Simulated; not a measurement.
## 1T-PtSe2 3 layers, AA: dipole of the cell against applied field, fitted and tested on a withheld row

System: 1T-PtSe2 3 layers, AA, 6 Se and 3 Pt in the cell. Cell as run: a = 3.748, b = 3.748, c = 30.406 Å, angles 90.0, 90.0, 120.0°, 9 atoms. From the study “3-layer 1T-PtSe2 (AA) in a perpendicular field”.

Method: plane-wave DFT, PBE-D3(BJ), built-in PAW (set soft_1); response to a field along the normal, atoms held; PAW set soft_1. The program's warnings: xc potential rough in thin density. There is no gap over 0.03 eV, with or without the field. The main runs have no spin polarisation; a magnetic state could lie lower and would change these results. Spin-orbit coupling is left out, which matters for the bands of elements this heavy.

Results; the value marked ? is withheld:

```tsv
applied field (V/Å)	dipole of the cell (e·Å)
-0.1	-0.0969
0	0.0000
0.1	?
0.2	0.1939
0.3	0.2909
```

Fit the rows given and predict the dipole of the cell at applied field = 0.1 V/Å.

**Law.** In a weak field the induced dipole is proportional to the field, so the points should lie on a straight line whose intercept is the permanent dipole. In symbols, p = c0 + c1 F, with dipole of the cell in e·Å.

**Fit.** Least squares on 4 rows: the means are 0.1 for F and 0.096975 for the value; the sums about the means are Sxx = 0.1 and Sxy = 0.09695. So c1 = Sxy/Sxx = 0.9695 and c0 = 0.096975 − c1 × 0.1 = 2.5000e-5.

```tsv
applied field (V/Å)	computed	fit	computed − fit
-0.1	-0.0969	-0.09693	0.00003
0	0.0000	0.00003	-0.00003
0.2	0.1939	0.19393	-0.00003
0.3	0.2909	0.29087	0.00002
```

The slope, 0.97 e Å²/V, is the response of the cell; times 14.40 eV Å it is a polarisability volume α of 14 Å³. Over the cell's area of 12.17 Å², 4πα/A = 14.4 Å, which in a slab model is d (1 − 1/ε).

**Prediction.** At applied field = 0.1 V/Å the law predicts 0.09698 e·Å. The computed value is 0.0969 e·Å, 0.00008 below the prediction (0.1 % of it). The row lies between fitted rows, so this is an interpolation. The miss is 3 times the rms residual of the fit, 0.00003.

Wall times in the study that this comes from, which may hold more runs than are used here (PBE-D3(BJ), PtSe2, 9 atoms, k-mesh 12×12×1, cutoff 420 eV), all on 4 threads of Arm Neoverse V1, shared host:

| run | runs | wall time |
| --- | --- | --- |
| SCF, bands and DOS | 1 | 53 s |
| SCF and bands | 4 | 57 to 59 s each |

[Logs are printed without paths, hosts, clocks, repeated set-up lines and the standing remarks that a program may print on its own settings, such as how far it seeks lower states.]

[Hosts, paths, dates, database ids (printed as entryN), source tags and the programs' standing remarks are cut or masked in the printed files.]

[Maps of the electrostatic potential energy from the program leave out the sawtooth potential of an applied field or a dipole correction, so their vacuum need not be flat; planar profiles and work functions include it.]
